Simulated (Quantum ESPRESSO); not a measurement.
## GaN, rock salt: band edges under a change of volume

How fast do the gaps move when the cell is scaled evenly? The symmetry of the cell is held, so distortions that would lower it, which this phase may prefer, aren't tested.

Calculated with Quantum ESPRESSO 7.5, PBEsol, GBRV 1.5 ultrasoft potentials, cutoff 680 eV, Fermi–Dirac smearing 0.02 eV, k-mesh 11×11×11, no spin polarisation, no spin-orbit coupling.

Reference cell, relaxed at zero pressure with PBEsol (Fm-3m): a = 2.9855 Å, b = 2.9855 Å, c = 2.9855 Å, α = 60.00°, β = 60.00°, γ = 60.00°.

```csv
atom,x,y,z
Ga,0.0000,0.0000,0.0000
N,0.5000,0.5000,0.5000
```

Levels are read on the k-mesh and along lines from Γ to X = (0.5, 0, 0.5), L = (0.5, 0.5, 0.5), K = (0.375, 0.375, 0.75) and W = (0.5, 0.25, 0.75) in the reciprocal basis of this cell (the letters only name these points), and count from the highest filled level.

| ln(V/V0) | gap (eV) | direct gap at Γ (eV) | lowest empty at X (eV) |
| --- | --- | --- | --- |
| −0.0619 | 0.924 | 3.621 | 0.924 |
| −0.0202 | 0.655 | 3.071 | 0.655 |
| 0.0000 | 0.528 | 2.814 | 0.528 |
| 0.0198 | 0.406 | 2.568 | 0.406 |
| 0.0392 | 0.288 | 2.331 | 0.288 |
| 0.0583 | 0.175 | 2.105 | 0.175 |

**Question.** Fit the lowest empty level at X and give it at ln(V/V0) = −0.0408, a row left out above.

A straight line through the 6 rows: the means are 0.005867 for ln(V/V0) and 0.496 for the level, Σ(Δx)² = 0.009361 and ΣΔxΔy = −0.05835, so the slope is −0.05835/0.009361 = −6.234 and the intercept 0.496 − (−6.234)(0.005867) = 0.5326.

The slope is the volume deformation potential of this gap, −6.23 eV, as a mean over the range. The line gives 0.787 eV. The run itself gives 0.787 eV, so the estimate misses by 0.000 eV; the fitted rows themselves lie up to 0.006 eV off the law.

The gap lies below the direct one at Γ in every row. Semilocal functionals give gaps that are too small, and the error differs from valley to valley, so the order of close valleys can be wrong too.

Wall times in the study that this comes from, which may hold more runs than are used here (Quantum ESPRESSO's pw.x, PBEsol, GaN, 2 atoms, k-mesh 11×11×11, cutoff 680.3 eV), all on 4 MPI ranks of Arm Neoverse N1, shared host:

| run | runs | wall time |
| --- | --- | --- |
| relaxation of atoms | 1 | 21 s |
| relaxation of atoms, bands at fixed density and linear response | 6 | 48 to 51 s each |
| relaxation of atoms and bands at fixed density | 1 | 9.7 s |

[Logs are printed without paths, hosts, clocks, repeated set-up lines and the standing remarks that a program may print on its own settings, such as how far it seeks lower states.]
